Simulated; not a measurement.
## Convergence of a linear-scaling basis for twisted 2H-MoTe2/1T-TiSe2 bilayer, 21.79° (42 atoms)

Wanted: errors and times of a linear-scaling basis for twisted 2H-MoTe2/1T-TiSe2 bilayer, 21.79° (42 atoms). A setting counts as converged where the r.m.s. difference of forces stays under 1 % of the r.m.s. force.

Method: Kohn-Sham DFT, PBE+D4, PAW (set soft_2, large core), plane waves.

## Step 1: Set-up

The cell holds 42 atoms: 7 Mo, 14 Te, 7 Ti and 14 Se. Cell: a = 9.339 Å, b = 9.339 Å, c = 26.040 Å, α = 90.0°, β = 90.0°, γ = 120.0°. It derives from Te2Mo and TiSe2. 2H-MoTe2 (a = 3.52 Å) under 1T-TiSe2 (a = 3.54 Å), bilayer, commensurate cell of 7 unit cells a layer, twist 21.79 deg, both strained to the mean lattice constant; facing planes 3.34 Å apart; 16 Å of vacuum; layers as built, displaced by a Gaussian of 0.01 Å. Regions: layer 1, 21 atoms (7 Mo and 14 Te); layer 2, 21 atoms (7 Ti and 14 Se). Vacuum lies along c.

What the set-up can't give: Beside vacuum, support functions can miss their usual error bounds without a warning. The main run has no spin polarisation, so moments on Ti can't form in it, and no Hubbard term. No spin–orbit coupling is included, so levels derived from the heavy atoms are approximate.

## Step 2: Plane-wave single point

The first run fixes the reference, at a cutoff of 420 eV.

File input.yaml:

```yaml
crystal:
  lattice:
    - [9.3395, 0.0, 0.0]
    - [-4.66975, 8.08824, 0.0]
    - [0.0, 0.0, 26.04]
  atoms:
    - { symbol: Mo, position: [0.19184, 0.23856, 0.37627] }
    - { symbol: Te, position: [0.23984, 0.0484, 0.44597] }
    - { symbol: Te, position: [0.23944, 0.04814, 0.30784] }
    - { symbol: Mo, position: [0.33282, 0.66684, 0.37609] }
    - { symbol: Te, position: [0.38055, 0.47572, 0.44586] }
    - { symbol: Te, position: [0.38028, 0.47656, 0.30719] }
    - { symbol: Mo, position: [0.47718, 0.09773, 0.37611] }
    - { symbol: Te, position: [0.52533, 0.90806, 0.44535] }
    - { symbol: Te, position: [0.52339, 0.90698, 0.30718] }
    - { symbol: Mo, position: [0.6192, 0.52323, 0.37661] }
    - { symbol: Te, position: [0.66632, 0.33442, 0.44538] }
    - { symbol: Te, position: [0.66592, 0.33439, 0.30699] }
    - { symbol: Mo, position: [0.76192, 0.95165, 0.37569] }
    - { symbol: Te, position: [0.80819, 0.7614, 0.44594] }
    - { symbol: Te, position: [0.80796, 0.76186, 0.30667] }
    - { symbol: Mo, position: [0.90441, 0.37933, 0.37596] }
    - { symbol: Te, position: [0.95247, 0.18865, 0.4455] }
    - { symbol: Te, position: [0.9528, 0.19105, 0.30716] }
    - { symbol: Mo, position: [0.04707, 0.80867, 0.37672] }
    - { symbol: Te, position: [0.09563, 0.6193, 0.4453] }
    - { symbol: Te, position: [0.09302, 0.61736, 0.30662] }
    - { symbol: Ti, position: [0.14046, 0.71263, 0.63336] }
    - { symbol: Se, position: [0.38152, 0.90564, 0.69286] }
    - { symbol: Se, position: [0.33197, 0.66523, 0.57402] }
    - { symbol: Ti, position: [0.99951, 0.99965, 0.63334] }
    - { symbol: Se, position: [0.23746, 0.19105, 0.69258] }
    - { symbol: Se, position: [0.19042, 0.95292, 0.57371] }
    - { symbol: Ti, position: [0.28734, 0.42805, 0.63299] }
    - { symbol: Se, position: [0.52331, 0.61695, 0.69234] }
    - { symbol: Se, position: [0.47863, 0.38337, 0.57371] }
    - { symbol: Ti, position: [0.56907, 0.85682, 0.63347] }
    - { symbol: Se, position: [0.81163, 0.04944, 0.69276] }
    - { symbol: Se, position: [0.76175, 0.80843, 0.57354] }
    - { symbol: Ti, position: [0.4284, 0.14223, 0.63245] }
    - { symbol: Se, position: [0.66622, 0.33268, 0.69276] }
    - { symbol: Se, position: [0.61969, 0.09548, 0.57354] }
    - { symbol: Ti, position: [0.71531, 0.56996, 0.63308] }
    - { symbol: Se, position: [0.95208, 0.76021, 0.69292] }
    - { symbol: Se, position: [0.9037, 0.52366, 0.57409] }
    - { symbol: Ti, position: [0.85852, 0.28868, 0.63371] }
    - { symbol: Se, position: [0.09493, 0.47442, 0.6927] }
    - { symbol: Se, position: [0.04763, 0.24019, 0.57409] }
kpoints:
  mp_grid: { grid: [3, 3, 1] }
hamiltonian:
  xc: pbe
  dispersion: d4
  pseudopotentials: { kind: paw, core: large }
scf:
  occupations: { method: fermi_dirac, width: 0.025 }
output:
  forces: true
  populations: true
  dos:
    method: { smearing: { sigma: 0.1 } }
    de: 0.1
    projected:
      site_lists:
        Mo: [Mo]
        Se: [Se]
        Te: [Te]
        Ti: [Ti]
        layer_1: [0, 1, 2, 3, 4, 5, 6, 7, 8, 9, 10, 11, 12, 13, 14, 15, 16, 17, 18, 19, 20]
        layer_2: [21, 22, 23, 24, 25, 26, 27, 28, 29, 30, 31, 32, 33, 34, 35, 36, 37, 38, 39, 40, 41]
  eigenvalues: true
  write_density: true
  write_potential: true
  volumetric_format: npy
  elf: true
```

On the command line:

```console
$ dft run input.yaml --threads 4 --pin off --max-ram 8192MiB --backend cpu --events-out ev --progress --plain --runs-dir out
```

Numbers of over 12 decimals in the logs are rounded to 6 here.

The log of the run:

```text
Engine: dft, aarch64-unknown-linux-gnu
Pseudopotentials: kind: paw
Pseudopotential: Mo, paw, valence charge 14, recommended cutoff 420 eV (normal), Mo.paw
Pseudopotential: Te, paw, valence charge 6, recommended cutoff 420 eV (normal), Te.paw#standard-large-core
Pseudopotential: Ti, paw, valence charge 12, recommended cutoff 420 eV (normal), Ti.paw
Pseudopotential: Se, paw, valence charge 6, recommended cutoff 420 eV (normal), Se.paw#standard-large-core
Functional definition: PBE
  parameter kappa = 0.804
  parameter beta = 0.066725
  exchange = pbe_x(kappa = kappa, mu = beta*pi^2/3)
  correlation = pbe_c(beta = beta)
Crystal: 42 atoms, lattice volume = 1967.065 Å³
Basis set: ecut = 420 eV, 38463 PW (Γ), exchange–correlation on 128×128×360 points (8 copies of the dense FFT grid, shifted against one another)
Bands: 217, of which v1, the nominal top of the filled ones, is band 175 counted from 1 (174 counted from 0)
Symmetry: 1 space group operations
Space group: P1 (ITA 1), of the structure as read, at distance tolerance 1.3e-4 Å
k-points: 5 of 9 (time reversal used)
Non-local potential: Mo, projectors of the file, l = 0: 3, l = 1: 2, l = 2: 2, l = 3: 1
Non-local potential: Te, projectors of the file, l = 0: 2, l = 1: 2, l = 2: 2, l = 3: 1
Non-local potential: Ti, projectors of the file, l = 0: 3, l = 1: 2, l = 2: 3, l = 3: 1
Non-local potential: Se, projectors of the file, l = 0: 2, l = 1: 2, l = 2: 2
PAW form: soft (Blöchl's): semilocal exchange-correlation on the pseudo side does not see the compensation charge
PAW one-centre angular grid: Mo, 590 points (default); XC on 64 Gauss nodes
PAW one-centre angular grid: Te, 194 points (default); XC on 64 Gauss nodes
PAW one-centre angular grid: Ti, 590 points (default); XC on 64 Gauss nodes
PAW one-centre angular grid: Se, 110 points (default); XC on 64 Gauss nodes
Initial density: superposition of atomic densities (neutral atoms: chi_scale 0, normalization atom)
Initial wavefunctions: pseudopotential atomic-orbital guess
Functional: x = pbe(κ = 0.804, μ = 0.219515), c = pbe(β = 0.066725)
SCF iter   1: F=—  HF=-157569.522869 eV  |F-HF|=—  |Δ(HF+E_count)|=         —  Δρ=3.60e-2  dr2=1.10e2  ethr=3.10e-3  ⟨swp⟩=7.6  Hψ=5286  notcnv=0  defer=22
preconditioner: auto → LDOS  [metal: Δε(μ)=0.042 eV  Ē_g=6.647 eV  σ=0.025 eV  W_gap=0.40  n_scr=250 (ndim 8)  ℏωp=12.9 eV  f_vac=0.464  D(μ)=26.49/eV (n_scr^D=126)  β→1.0]
SCF iter   2: F=—  HF=-157564.983460 eV  |F-HF|=—  |Δ(HF+E_count)|=    4.54e0  Δρ=3.15e-2  dr2=2.37e1  ethr=3.10e-3  ⟨swp⟩=4.0  Hψ=2584  notcnv=0  defer=113
SCF iter   3: F=—  HF=-157564.643141 eV  |F-HF|=—  |Δ(HF+E_count)|=   3.40e-1  Δρ=1.70e-2  dr2=3.96e1  ethr=3.10e-3  ⟨swp⟩=4.4  Hψ=2528  notcnv=0  defer=143
SCF iter   4: F=—  HF=-157560.423180 eV  |F-HF|=—  |Δ(HF+E_count)|=    4.22e0  Δρ=5.38e-3  dr2=1.81e0  ethr=3.10e-3  ⟨swp⟩=4.2  Hψ=1820  notcnv=0  defer=111
SCF iter   5: F=—  HF=-157560.222918 eV  |F-HF|=—  |Δ(HF+E_count)|=   2.00e-1  Δρ=2.90e-3  dr2=7.94e-1  ethr=5.18e-4  ⟨swp⟩=3.8  Hψ=1908  notcnv=0  defer=107
SCF iter   6: F=—  HF=-157560.487865 eV  |F-HF|=—  |Δ(HF+E_count)|=   2.65e-1  Δρ=7.50e-3  dr2=4.23e0  ethr=2.27e-4  ⟨swp⟩=4.4  Hψ=3221  notcnv=0  defer=143  recentre
SCF iter   7: F=—  HF=-157560.176234 eV  |F-HF|=—  |Δ(HF+E_count)|=   3.12e-1  Δρ=8.86e-4  dr2=1.67e-2  ethr=2.27e-4  ⟨swp⟩=6.6  Hψ=1623  notcnv=0  defer=144
SCF iter   8: F=—  HF=-157560.174916 eV  |F-HF|=—  |Δ(HF+E_count)|=   1.32e-3  Δρ=4.14e-4  dr2=8.48e-3  ethr=4.77e-6  ⟨swp⟩=3.2  Hψ=2041  notcnv=0  defer=146
SCF iter   9: F=—  HF=-157560.174899 eV  |F-HF|=—  |Δ(HF+E_count)|=   1.72e-5  Δρ=2.72e-4  dr2=2.49e-3  ethr=2.42e-6  ⟨swp⟩=2.6  Hψ=1405  notcnv=0  defer=146
SCF iter  10: F=—  HF=-157560.174868 eV  |F-HF|=—  |Δ(HF+E_count)|=   3.04e-5  Δρ=1.74e-4  dr2=2.06e-3  ethr=7.12e-7  ⟨swp⟩=3.0  Hψ=1605  notcnv=0  defer=146
[...]
SCF iter  12: F=—  HF=-157560.174827 eV  |F-HF|=—  |Δ(HF+E_count)|=   1.91e-5  Δρ=4.60e-5  dr2=1.15e-4  ethr=1.60e-7  ⟨swp⟩=2.4  Hψ=1408  notcnv=0  defer=146
SCF iter  13: F=—  HF=-157560.174816 eV  |F-HF|=—  |Δ(HF+E_count)|=   1.15e-5  Δρ=3.62e-5  dr2=1.17e-4  ethr=3.30e-8  ⟨swp⟩=2.6  Hψ=1551  notcnv=0  defer=146
SCF iter  14: F=—  HF=-157560.174803 eV  |F-HF|=—  |Δ(HF+E_count)|=   1.24e-5  Δρ=2.40e-5  dr2=6.53e-5  ethr=3.30e-8  ⟨swp⟩=2.4  Hψ=1367  notcnv=0  defer=146
SCF iter  15: F=—  HF=-157560.175582 eV  |F-HF|=—  |Δ(HF+E_count)|=   7.79e-4  Δρ=1.78e-5  dr2=1.50e-5  ethr=1.87e-8  ⟨swp⟩=2.4  Hψ=1219  notcnv=0  defer=146
SCF iter  16: F=—  HF=-157560.175582 eV  |F-HF|=—  |Δ(HF+E_count)|=   9.74e-8  Δρ=1.35e-5  dr2=7.33e-6  ethr=4.28e-9  ⟨swp⟩=2.2  Hψ=1273  notcnv=0  defer=146
SCF iter  17: F=—  HF=-157560.175584 eV  |F-HF|=—  |Δ(HF+E_count)|=   1.98e-6  Δρ=5.61e-6  dr2=1.29e-6  ethr=2.09e-9  ⟨swp⟩=2.0  Hψ=1252  notcnv=0  defer=148
SCF iter  18: F=—  HF=-157560.175584 eV  |F-HF|=—  |Δ(HF+E_count)|=   3.74e-7  Δρ=3.30e-6  dr2=3.58e-7  ethr=3.67e-10  ⟨swp⟩=2.0  Hψ=1319  notcnv=0  defer=148
SCF iter  19: F=—  HF=-157560.175584 eV  |F-HF|=—  |Δ(HF+E_count)|=   2.73e-7  Δρ=2.96e-6  dr2=5.86e-7  ethr=1.02e-10  ⟨swp⟩=2.6  Hψ=1489  notcnv=0  defer=148
SCF iter  20: F=—  HF=-157560.175584 eV  |F-HF|=—  |Δ(HF+E_count)|=   4.57e-9  Δρ=1.92e-6  dr2=2.29e-7  ethr=1.02e-10  ⟨swp⟩=2.8  Hψ=1470  notcnv=0  defer=148
SCF iter  21: F=-157560.175584 eV  HF=-157560.175584 eV  |F-HF|=1.92e-8  |Δ(HF+E_count)|=   1.53e-8  Δρ=5.01e-7  dr2=8.44e-9  ethr=2.86e-11  ⟨swp⟩=23.8  Hψ=10478  notcnv=0
SCF 1 converged in 21 iterations: F = -157560.175584 eV  dr2 = 8.44e-9
  greatest PAW one-centre occupation: 0.999 electrons in one spin orbital (limit 2), on the Ti atom at site 27 (counted from 0), in its partial waves of l = 0
SCF converged after 21 iterations
Free energy (F): -157560.175584 eV
Harris-Foulkes:  -157560.175584 eV  (|F-HF|=1.92e-8)
Internal energy: -157560.142805 eV  (E = F + TS)
E sigma→0 (E₀):  -157560.159195 eV
Entropy (-TS):   -0.032779 eV (-0.780 meV/atom)
Fermi energy:    1.960920 eV
--- Per-component energies (eV) ---
  E_band       = -4998.682108
  E_kinetic    = 7344.661583
  E_local      = -200253.484921  (includes V_loc(G=0)·N_el)
  E_nonlocal   = 2350.135249
  E_hartree    = 96327.077254
  E_xc         = -9584.469155
  E_vxc        = -4753.057834  (∫ρ·V_xc dr)
  E_paw        = -122735.726821  (= ΣΔE_a)
  E_vpaw       = -2341.101153  (= ΣTr[D̂ρ^β])
  E_aug_tail   = 0.001106  (compensation charges beyond the density's cutoff)
  E_ewald      = 69007.931044
  E_disp       = -16.268144  (pairwise vdW)
  E_smearing   = -0.032779  (= −TS)
  E_closure    = 0.000000  (closes the sum)
  Σ components = -157560.175584   (vs F -157560.175584, Δ=0.00e0)
--- Forces (eV/Å), atoms counted from 1 ---
  atom   1  Mo    -0.15458397    -0.04666283     0.16063732
  atom   2  Te    -0.08335077     0.03422444    -0.22127334
  atom   3  Te    -0.13217762    -0.10038336    -0.22430177
  atom   4  Mo     0.02672406     0.07259236     0.05983935
  atom   5  Te    -0.07976290     0.14244444    -0.03021633
  atom   6  Te     0.08468891     0.01923005    -0.06509270
  atom   7  Mo     0.05740067    -0.07970093     0.22295569
  atom   8  Te     0.00344994    -0.24686591    -0.03188992
  atom   9  Te     0.04832072    -0.11339532    -0.10926333
  atom  10  Mo    -0.18793578     0.18114324    -0.10975861
  atom  11  Te     0.18036280    -0.03563971     0.20355003
  atom  12  Te     0.10086447     0.00994418    -0.11529727
  atom  13  Mo    -0.03619249     0.03627151     0.26725964
  atom  14  Te     0.12648274     0.00091108    -0.24090109
[...]
atom  41  Se     0.00411398     0.14169256     0.03018259
  atom  42  Se     0.11846645    -0.05541425     0.20642239
  max |Σ_I F_I| component: 4.30e-6 eV/Å
--- Band table (eV; the first three rows and the last of 5) ---
  k-point 0: bands = ["-58.7746", "-58.7666", "-58.7627", "-58.7606", [... 201 levels ...], "3.6332", "3.6379", "3.6432", "4.1757", "4.2018", "4.2153", "4.2410", "4.2531", "4.2627", "4.5088", "4.5220", "4.5300"]
[...]
--- Löwdin populations: 42 sites ---
  site symbol       q [e]
     0     Mo     14.0421
     1     Te      5.8564
     2     Te      5.8759
[...]
41     Se      6.3361
  spilling = 0.006942 (of n_electrons = 350.000000)
```

The job ended after 4.1 min (4 threads of Arm Neoverse V1, shared host; peak memory 5.9 GiB; 16 min of CPU time).

The program notes that potentials were chosen by core size and it cut back its work space to fit the memory limit.

Read from the output:

* free energy: -157560.1756 eV
* free energy per atom: -3751.4328 eV/atom
* SCF cycles: 21
* r.m.s. force component: 0.118 eV/Å
* longest force: 0.4394 eV/Å
* Fermi energy: 1.961 eV
* levels partly filled by over 2 per cent: 7
* spilling of the projection: 0.006942

The r.m.s. force component of 0.12 eV/Å sets the scale for the differences below.

## Step 3: Support functions medium

The cell is solved in localised support functions.

This step: Kohn-Sham DFT, PBE+D4, PAW (set soft_2, large core), localised support functions (medium).

input.yaml, the sections that differ from step 2:

```yaml
scf:
  occupations: { method: fermi_dirac, width: 0.025 }
  eigensolver: { kind: { support_functions: { accuracy: medium } } }
  mixing: { beta: 0.2 }
  max_iter: 150
output:
  forces: true
# crystal, kpoints, hamiltonian: as in step 2
```

The log of the run:

```text
Warning: scf.eigensolver.kind.support_functions: disabling space-group detection — the functions' gradient is summed over unrotated k-points, so no spatial operation reduces the k-mesh or symmetrises the density; time reversal is kept, so that k and −k are solved as one point where they differ and the mesh holds both, and exact exchange and, on two spinor components, a DFT+U term hold to it where the run has them: [...]
settings of this run that can trade accuracy for cost: scf.eigensolver.kind.support_functions [...]
[...]
Crystal: 42 atoms, lattice volume = 1967.065 Å³
Basis set: ecut = 420 eV, 38463 PW (Γ), exchange–correlation on 128×128×360 points (8 copies of the dense FFT grid, shifted against one another)
Bands: 210, of which v1, the nominal top of the filled ones, is band 175 counted from 1 (174 counted from 0)
Symmetry: 1 space group operations
k-points: 5 of 9 (time reversal used)
[...]
SCF iter   1: F=—  HF=-157539.838985 eV  |F-HF|=—  |Δ(HF+E_count)|=         —  Δρ=3.20e-2  dr2=1.20e2  ethr=1.00e-1
[...]
SCF iter  16: F=—  HF=-157560.199783 eV  |F-HF|=—  |Δ(HF+E_count)|=   1.86e-3  Δρ=6.99e-6  dr2=1.38e-6  ethr=2.06e-9  κ⁻¹=3.5e-5(r=7)
SCF iter  17: F=-157560.199784 eV  HF=-157560.199783 eV  |F-HF|=4.86e-7  |Δ(HF+E_count)|=   6.34e-7  Δρ=5.16e-6  dr2=7.49e-7  ethr=3.93e-10
SCF 1 converged in 17 iterations: F = -157560.238729 eV  dr2 = 7.49e-7
[...]
SCF converged after 17 iterations
Stability not checked: this state was not tested for a lower state beside it, because the mixer in use, unlike msr1, does not test its closes by its own steps (another_mixer; see scf.mixing.algorithm and scf.lower_state_search)
Free energy (F): -157560.238729 eV
[...]
Internal energy: -157560.206026 eV  (E = F + TS)
E sigma→0 (E₀):  -157560.222378 eV
Entropy (-TS):   -0.032702 eV (-0.779 meV/atom)
Fermi energy:    1.961996 eV
[...]
Σ components = -157560.238729   (vs F -157560.238729, Δ=0.00e0)
--- Forces (eV/Å), atoms counted from 1 ---
  atom   1  Mo    -0.15535971    -0.04502846     0.16049201
  atom   2  Te    -0.08195736     0.03358496    -0.22852219
  atom   3  Te    -0.13196104    -0.10056970    -0.21921494
  atom   4  Mo     0.02728993     0.07240348     0.05942238
[...]
atom  42  Se     0.11857032    -0.05516680     0.20940695
  max |Σ_I F_I| component: 8.96e-3 eV/Å
--- Band table (eV; the first three rows and the last of 5) ---
[...]
guard bands above this table: 30 of the run's 210 bands (output.publish_guard_bands: true publishes all)
[...]
```

Wall time 2.7 min (4 threads); peak memory 3.6 GiB; 9.6 min of CPU time.

The program notes that the band table was not solved further than the SCF left it and it switched symmetry off.

Keys that differ from the reference: support_functions.accuracy = "medium", scf.max_iter = 150 and scf.mixing.beta = 0.2.

Forces differ from the reference by 2.1 meV/Å r.m.s., 1.8 % of their size, over a tolerance of 1 %; the energy by -1.5 meV/atom.

## Step 4: Support functions low

With localised support functions most steps grow linearly with size, though the diagonalisation grows faster unless the density matrix is cut; this run measures error and cost at this size.

This step: Kohn-Sham DFT, PBE+D4, PAW (set soft_2, large core), localised support functions (low).

input.yaml, the sections that differ from step 3:

```yaml
scf:
  occupations: { method: fermi_dirac, width: 0.025 }
  eigensolver: { kind: { support_functions: { accuracy: low } } }
  mixing: { beta: 0.2 }
  max_iter: 150
# crystal, kpoints, hamiltonian, output: as in step 3
```

The log of the run:

```text
[...]
Crystal: 42 atoms, lattice volume = 1967.065 Å³
Basis set: ecut = 420 eV, 38463 PW (Γ), exchange–correlation on 128×128×360 points (8 copies of the dense FFT grid, shifted against one another)
Bands: 210, of which v1, the nominal top of the filled ones, is band 175 counted from 1 (174 counted from 0)
Symmetry: 1 space group operations
k-points: 5 of 9 (time reversal used)
[...]
SCF iter   1: F=—  HF=-157539.887375 eV  |F-HF|=—  |Δ(HF+E_count)|=         —  Δρ=3.20e-2  dr2=1.20e2  ethr=1.00e-1
[...]
SCF iter  14: F=—  HF=-157560.194195 eV  |F-HF|=—  |Δ(HF+E_count)|=   2.57e-3  Δρ=2.81e-5  dr2=2.53e-5  ethr=1.22e-8  κ⁻¹=2.8e-6(r=7)
SCF iter  15: F=-157560.196373 eV  HF=-157560.196375 eV  |F-HF|=1.61e-6  |Δ(HF+E_count)|=   2.18e-3  Δρ=1.53e-5  dr2=7.35e-6  ethr=7.23e-9
SCF 1 converged in 15 iterations: F = -157560.238625 eV  dr2 = 7.35e-6
[...]
SCF converged after 15 iterations
[...]
Free energy (F): -157560.238625 eV
[...]
Internal energy: -157560.205921 eV  (E = F + TS)
E sigma→0 (E₀):  -157560.222273 eV
Entropy (-TS):   -0.032704 eV (-0.779 meV/atom)
Fermi energy:    1.962059 eV
[...]
Σ components = -157560.238625   (vs F -157560.238625, Δ=0.00e0)
--- Forces (eV/Å), atoms counted from 1 ---
  atom   1  Mo    -0.15559171    -0.04459276     0.16096863
  atom   2  Te    -0.08197473     0.03377773    -0.22878504
  atom   3  Te    -0.13189639    -0.10056083    -0.21883024
  atom   4  Mo     0.02731069     0.07216021     0.05961974
[...]
atom  42  Se     0.11872223    -0.05506847     0.20983298
  max |Σ_I F_I| component: 1.26e-2 eV/Å
--- Band table (eV; the first three rows and the last of 5) ---
[...]
```

Run time: 2.5 min. Hardware: 4 threads; peak memory 3.5 GiB; 8.7 min of CPU time.

Keys that differ from the reference: support_functions.accuracy = "low", scf.max_iter = 150 and scf.mixing.beta = 0.2.

Forces differ from the reference by 2.3 meV/Å r.m.s., 1.9 % of their size, over a tolerance of 1 %; the energy by -1.5 meV/atom.

(Continued in part 2 of 3.)

[Logs are printed without paths, hosts, clocks, repeated set-up lines and the standing remarks that a program may print on its own settings, such as how far it seeks lower states.]

[Hosts, paths, dates, database ids (printed as entryN), source tags and the programs' standing remarks are cut or masked in the printed files.]
